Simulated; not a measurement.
Computed results, one entry a study.

**4-layer antimonene (AA') in a perpendicular field**

The cell holds 8 atoms: 8 Sb. Cell: a = 4.066 Å, b = 4.066 Å, c = 36.673 Å, α = 90.0°, β = 90.0°, γ = 120.0°. Regions: layer 1: antimonene, 2 atoms (2 Sb); layer 2: antimonene, 2 atoms (2 Sb); layer 3: antimonene, 2 atoms (2 Sb); layer 4: antimonene, 2 atoms (2 Sb). Vacuum lies along c.

```xyz
8
Lattice="4.0662 0.0000 0.0000 -2.0331 3.5214 0.0000 0.0000 0.0000 36.6727" Properties=species:S:1:pos:R:3
Sb    2.0331    1.1738    9.0000
Sb    0.0000    2.3476   10.6524
Sb    0.0000    2.3476   14.6791
Sb    2.0331    1.1738   16.3325
Sb    2.0331    1.1738   20.3402
Sb    0.0000    2.3476   21.9936
Sb    0.0000    2.3476   26.0203
Sb    2.0331    1.1738   27.6727
```

```
method                                     : plane-wave DFT, PBE-D3(BJ), built-in PAW (set soft_1); PAW set soft_1 (and 1 further level or step)
program                                    : unnamed code
settings of one run                        : cutoff 420 eV, 12×12×1 k-mesh, smearing width 0.02585 eV, 4 layers, stack 4-layer antimonene (AA'), PAW set soft 1
cost                                       : 6 runs, 8 min in all on 4 threads of Intel Xeon Platinum 8375C at 2.90GHz (Ice Lake), shared host (the runs of this entry)
notes                                      : The program’s warnings: xc potential rough in thin density. Semilocal functionals give gaps that are too small, and excitons are not included. Spin-orbit coupling is left out, which matters for the bands of elements this heavy.
gap without field                          : 0.506 eV
ionisation energy, upper face              : 4.49 eV
electron affinity, upper face              : 3.98 eV
equivalent conductor thickness, atoms held : 19.0 Å
```

The induced dipole equals that of a perfect conductor 18.95 Å thick, while the outer atoms lie 18.67 Å apart; an out-of-plane ε follows only once a thickness t is chosen, by 1 − 1/ε = 18.95 Å / t. The gap goes from 0.51 eV to 0.20 eV at 0.3 V/Å.

[Logs are printed without paths, hosts, clocks, repeated set-up lines and the standing remarks that a program may print on its own settings, such as how far it seeks lower states.]

[Hosts, paths, dates, database ids (printed as entryN), source tags and the programs' standing remarks are cut or masked in the printed files.]

[Maps of the electrostatic potential energy from the program leave out the sawtooth potential of an applied field or a dipole correction, so their vacuum need not be flat; planar profiles and work functions include it.]
